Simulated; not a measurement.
# Band gap of Ge4H (hydrogen-terminated (111) film, 8 layers) from density functionals to GW, part 2 of 2

Wanted: a ladder of band gaps for Ge4H (hydrogen-terminated (111) film, 8 layers), from density functionals to G0W0.

Density functionals, hybrids and G0W0, plane waves, PAW. Known limits of the many-body steps: finite bands, screening cutoff and k mesh; no spin-orbit coupling in G0W0.

So far. Step 4 (HSE06 on the 6×6×1 mesh): Over mesh and listed points the gap is 1.072 eV, direct, at k = Γ. HSE06 against PBEsol: 1.072 − 0.368 = +0.704 eV, with the same mesh, files and cutoff, and both edges at the same k points. The program's warnings for this run: xc potential rough in thin density. Step 5 (G0W0@PBEsol, 6×6×1 mesh, 1032 empty bands, screening to …): Over 5 of 7 irreducible mesh points the G0W0 gap is 0.969 eV, direct, at k = Γ. The PBEsol gap of this run on the mesh is 0.368 eV.

In doubt: masses and optical values from hybrid runs of this build are listed as unsure, which bears on the screening that GW takes from such a start.

**6. G0W0@HSE06, 6×6×1 mesh, 479 empty bands, screening to 45 eV, PAW set soft_1 files**

This step: G0W0 on HSE06, plane waves, PAW; PAW set soft_1.

input.yaml reads:

```yaml
crystal:
  lattice:
    - [4.000810168, 0.0, 0.0]
    - [-2.000405084, 3.4648032412, 0.0]
    - [0.0, 0.0, 50.5]
  atoms:
    - { symbol: Ge, position: [0.3333333333, 0.6666666667, 0.3956564849] }
    - { symbol: Ge, position: [0.0, 0.0, 0.4111404981] }
    - { symbol: Ge, position: [0.0, 0.0, 0.4595415556] }
    - { symbol: Ge, position: [0.6666666667, 0.3333333333, 0.4757361296] }
    - { symbol: Ge, position: [0.6666666667, 0.3333333333, 0.5242638704] }
    - { symbol: Ge, position: [0.3333333333, 0.6666666667, 0.5404584444] }
    - { symbol: Ge, position: [0.3333333333, 0.6666666667, 0.5888595019] }
    - { symbol: Ge, position: [0.0, 0.0, 0.6043435151] }
    - { symbol: H, position: [0.3333333333, 0.6666666667, 0.36490774] }
    - { symbol: H, position: [0.0, 0.0, 0.63509226] }
  periodic: [true, true, false]
kpoints:
  mp_grid: { grid: [6, 6, 1] }
hamiltonian:
  xc: hse06
  pseudopotentials: { kind: paw, paw: { folder: soft_1 } }
scf:
  occupations: { method: fixed }
gw:
  n_empty_bands: 479
  ecut_chi: 45
  qp_bands: [v3, c3]
  qp_kpoints: band_edges
  screening: { model: contour_deformation }
```

The run is started by

```
$ dft run input.yaml --threads 3 --pin off --max-ram 92160MiB --backend cuda --events-out ev --progress --plain --runs-dir out --devices 1 --max-vram 13GiB
```

Numbers of over 12 decimals in the logs are rounded to 6 here.

Log:

```text
GPUs: using 1 of 1 available (devices: 1).
[...]
GPU FFT provider: cuFFT
GPU libraries: cuBLAS 13.8.2, cuFFT 12.4.0, cuSOLVER 12.3.4
Crystal: 10 atoms, lattice volume = 700.032 Å³
Basis set: ecut = 420 eV, 13837 PW (Γ)
Bands: 69, of which v1, the nominal top of the filled ones, is band 57 counted from 1 (56 counted from 0)
Symmetry: 12 space group operations
[...]
k-points: 7 of 36
[...]
1    55     -5.7234   -14.9425     1.2495   -13.8172  0.7712    -5.5995    -5.5992  root
     1    56     -5.6554   -15.1440     1.2636   -13.9771  0.7683    -5.5589    -5.5586  root
[...]
6    57     -7.2669   -14.7850     1.7187   -13.1754  0.7558    -7.1581    -7.1578  root
     6    58     -1.9004    -7.2851    -3.4541   -10.9511  0.7778    -1.6874    -1.6885  root
     6    59     -1.7812    -7.2365    -3.4619   -10.9155  0.7770    -1.5630    -1.5641  root
     6    60     -1.7812    -7.2365    -3.4619   -10.9155  0.7770    -1.5630    -1.5641  root
[key lines of the parts left out:]
Free energy (F): -34398.238563 eV
Fermi energy:    -4.674955 eV
```

It took 3.9 min on 1 × NVIDIA H100 80GB HBM3 (shared by 6 runs) with 3 threads of AMD EPYC 7R13 (Zen 3), shared host; peak memory 3.8 GiB.

Numbers from this step:

- bands summed: 536
- plane waves in the screening matrix: 475
- G0W0 gap over the corrected points: 1.403 eV
- k of the valence top: 0, 0, 0
- k of the conduction bottom: 0, 0, 0
- starting gap on the mesh: 1.072 eV
- Z at the valence top: 0.7775
- Z at the conduction bottom: 0.7806
- least direct G0W0 gap over the corrected points: 1.403 eV

Over 5 of 7 irreducible mesh points the G0W0 gap is 1.403 eV, direct, at k = Γ. The HSE06 gap of this run on the mesh is 1.072 eV. The two states that bound the G0W0 gap lie that far apart at the start, so the correction of the gap is 1.403 − 1.072 = +0.331 eV. G0W0@HSE06 against G0W0@PBEsol with 1089 bands: 1.403 − 0.969 = +0.434 eV. The runs also differ in empty bands (1032 and 479) and screening cutoff (eV) (75.0 and 45), so how much of this comes from the start alone is not known. The program doubts an edge level of G0W0@PBEsol with 1089 bands (6×6×1, soft_1 PAW).

**7. The ladder**

Each gap is the least one over the points named; times are wall times on shared hosts, not benchmarks. A G0W0 time includes the run's own self-consistent start. Runs with listed points see these and the mesh alone, so an edge that moves elsewhere is missed. Rows marked * are further runs, not shown as steps, whose inputs differ from the G0W0 step on the same start in the columns given; solver thresholds can differ too. Rows marked ? have an edge level that the program doubts.

| level | mesh | files, cutoff | bands summed, screening | points | gap (eV) | valence top | conduction bottom | least direct gap (eV) | time |
| --- | --- | --- | --- | --- | --- | --- | --- | --- | --- |
| PBEsol | 6×6×1 | soft_1 PAW, 420 eV | - | mesh and path | 0.368 | Γ | Γ | 0.368 | 10 s |
| PBEsol+SOC | 6×6×1 | soft_1 PAW, 420 eV | - | mesh and listed points | 0.272 | Γ | Γ | 0.272 | 14 s |
| HSE06 | 6×6×1 | soft_1 PAW, 420 eV | - | mesh and listed points | 1.072 | Γ | Γ | 1.072 | 56 s |
| G0W0@PBEsol* | 6×6×1 | soft_1 PAW, 420 eV | 474, 41 eV | 5 of 7 irreducible mesh points | 0.872 | Γ | Γ | 0.872 | 47 s |
| G0W0@PBEsol? | 6×6×1 | soft_1 PAW, 420 eV | 1089, 75 eV | 5 of 7 irreducible mesh points | 0.969 | Γ | Γ | 0.969 | 87 s |
| G0W0@HSE06 | 6×6×1 | soft_1 PAW, 420 eV | 536, 45 eV | 5 of 7 irreducible mesh points | 1.403 | Γ | Γ | 1.403 | 3.9 min |

**8. Results**

```json
{
 "PBEsol, over mesh and path": "0.368 eV",
 "PBEsol+SOC, over mesh and listed points": "0.272 eV",
 "HSE06, over mesh and listed points": "1.072 eV",
 "G0W0@PBEsol (1089 bands, 6×6×1), over 5 of 7 irreducible mesh points": "0.969 eV",
 "G0W0@HSE06, over 5 of 7 irreducible mesh points": "1.403 eV",
 "known limits": "finite bands, screening cutoff and k mesh; no spin-orbit coupling in G0W0"
}
```

What this shows: The rows run from 0.272 eV (PBEsol+SOC) to 1.403 eV (G0W0@HSE06). They differ in bands and screening cutoff of G0W0 and the points over which the gap was sought as well as in level, so only pairs that share these are like for like. PBEsol+SOC against PBEsol: 0.272 − 0.368 = −0.096 eV, with the same mesh, set of files (read in its fully relativistic form for the spin-orbit run) and cutoff, and both edges at the same k points. The spin-orbit run sees mesh and listed points alone, so its gap is an upper bound: the coupling can move an edge off these points, and the change over the zone, its sign included where it is small, is not known. HSE06 against PBEsol: 1.072 − 0.368 = +0.704 eV, with the same mesh, files and cutoff, and both edges at the same k points. G0W0@PBEsol (1089 bands, 6×6×1) moves the gap of its own start on the mesh by 0.969 − 0.368 = +0.601 eV, between the same two levels. Both edges that PBEsol shows over mesh and path lie at k points where levels were corrected. Levels at other points were not corrected, so a lower G0W0 gap elsewhere in the zone is not ruled out. G0W0@HSE06 moves the gap of its own start on the mesh by 1.403 − 1.072 = +0.331 eV, between the same two levels. Both edges that HSE06 shows over mesh and listed points lie at k points where levels were corrected. Levels at other points were not corrected, so a lower G0W0 gap elsewhere in the zone is not ruled out. What spin-orbit coupling does to the G0W0 levels was not computed, so no sum with the G0W0 gap is formed. For G0W0@PBEsol: from 474 bands and 41 eV to 1089 bands and 75 eV the gap moves by 0.969 − 0.872 = +0.097 eV; bands and screening cutoff rise together, so their parts are not told apart. Two runs can't test a law of convergence, so the limit is not known. The other G0W0 rows are shown at one basis each (536 bands), so their distance from the limit is not known here. For G0W0@PBEsol (1089 bands, 6×6×1): the program marks 1 of the 30 corrected levels as in doubt (Σc rises), among them the conduction bottom. The G0W0 runs are scalar-relativistic. No pair of G0W0 runs that differ in the mesh alone is shown (6×6×1 is a supercell whose nearest images lie 24 Å apart), so the error from the mesh is not known here. G0W0 is shown with one set of atomic data (soft_1 PAW), so the error from the files is not known here.

[Paths, hosts, dates, memory and timing lines, banners, echoed tables and standing remarks are left out of the program output.]

[Logs are printed without paths, hosts, clocks, repeated set-up lines and the standing remarks that a program may print on its own settings, such as how far it seeks lower states.]

[Runs of the session that timed out or met a known fault of the program may be left out.]

[Cells called generated may have been cut or substituted from an entry of the Crystallography Open Database or the Materials Project.]

[Hosts, paths, dates, database ids (printed as entryN), source tags and the programs' standing remarks are cut or masked in the printed files.]
